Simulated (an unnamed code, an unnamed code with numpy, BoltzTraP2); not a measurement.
# RbCuCl2 (invented, alpha-NaFeO2 type): Seebeck coefficient, 300 K against p-type doping, fitted and tested on a withheld row

System: RbCuCl2 (invented, alpha-NaFeO2 type), 1 Rb, 1 Cu and 2 Cl in the cell, space group R-3m. Cell as run: a = 7.057, b = 7.057, c = 7.057 Å, angles 31.7, 31.7, 31.7°, 4 atoms. From the study “Band extrema and thermoelectric coefficients of RbCuCl2 (invented, alpha-NaFeO2 type)”.

Method: DFT LDA, scalar-relativistic, plane waves, PAW (unnamed code). Settings shared by all rows: cutoff 420 eV. Semilocal functionals usually give gaps that are too small, and light masses that are too light along with them. Spin–orbit coupling is left out, which can shift and split bands of the heavier elements. The structure was built on a prototype and is not known to exist; its stability against other structures was not tested.

Boltzmann transport in rigid bands with a constant relaxation time, without phonon drag. Mean of the diagonal.

The table, with one value held back:

```
p-type doping (cm⁻³)  Seebeck coefficient, 300 K (μV/K)
            1.000e17                              929.4
            1.000e18                              731.0
            3.000e18                              636.4
            1.000e19                                  ?
            3.000e19                              439.3
            1.000e20                              338.7
            3.000e20                              252.5
            1.000e21                              171.2
```

Fit the rows given and predict the Seebeck coefficient, 300 K at p-type doping = 1.000e19 cm⁻³.

**Law.** For a non-degenerate semiconductor the Seebeck coefficient moves by (k/e) ln 10 = 198 μV/K for each decade of carriers, a straight line in log10 n. Only rows with |S| over 200 μV/K (a picked bound, near the onset of degeneracy) and past any maximum of |S| are used. In symbols, S = c0 + c1 log10 n, with Seebeck coefficient, 300 K in μV/K.

**Fit.** Least squares on 6 rows: the means are 18.9052 for log10 n and 554.55 for the value; the sums about the means are Sxx = 8.62863 and Sxy = -1685.91. So c1 = Sxy/Sxx = -195.386 and c0 = 554.55 − c1 × 18.9052 = 4248.35.

```
p-type doping (cm⁻³)  log10 n  computed     fit  computed − fit
            1.000e17       17     929.4  926.79            2.61
            1.000e18       18     731.0  731.40           -0.40
            3.000e18   18.477     636.4  638.20           -1.80
            3.000e19   19.477     439.3  442.82           -3.52
            1.000e20       20     338.7  340.63           -1.93
            3.000e20   20.477     252.5  247.43            5.07
```

The slope is -195 μV/K a decade, 98 % of the non-degenerate 198.

**Prediction.** At p-type doping = 1.000e19 cm⁻³, log10 n = 19, so the law predicts 536.02 μV/K. The computed value is 533.0 μV/K, 3.02 below the prediction (0.6 % of it). The row lies between fitted rows, so this is an interpolation. The miss is about equal to the rms residual of the fit, 2.94.

Wall times in the study that this comes from, which may hold more runs than are used here (unnamed code, LDA, RbCuCl2, 4 atoms, cutoff 420 eV), all on 2 threads of Arm Neoverse V2, shared host:

| run | k-mesh | dense mesh | runs | wall time |
| --- | --- | --- | --- | --- |
| SCF | 6×6×6 | – | 1 | 1.9 s |
| cell relaxation | 6×6×6 | – | 1 | 16 s |
| cell relaxation | 9×9×9 | – | 2 | 16 to 21 s each |
| SCF | 9×9×9 | – | 1 | 15 s |
| SCF, dense-mesh levels and bands, from a saved state | 9×9×9 | 18×18×18 | 1 | 25 s |
| SCF and states at listed k-points, from a saved state | 9×9×9 | – | 1 | 11 s |

[Launcher and loader lines and one remark on files are left out of these logs.]

[Logs are printed without paths, hosts, clocks, repeated set-up lines and the standing remarks that a program may print on its own settings, such as how far it seeks lower states.]

[Hosts, paths, dates, database ids (printed as entryN), source tags and the programs' standing remarks are cut or masked in the printed files.]
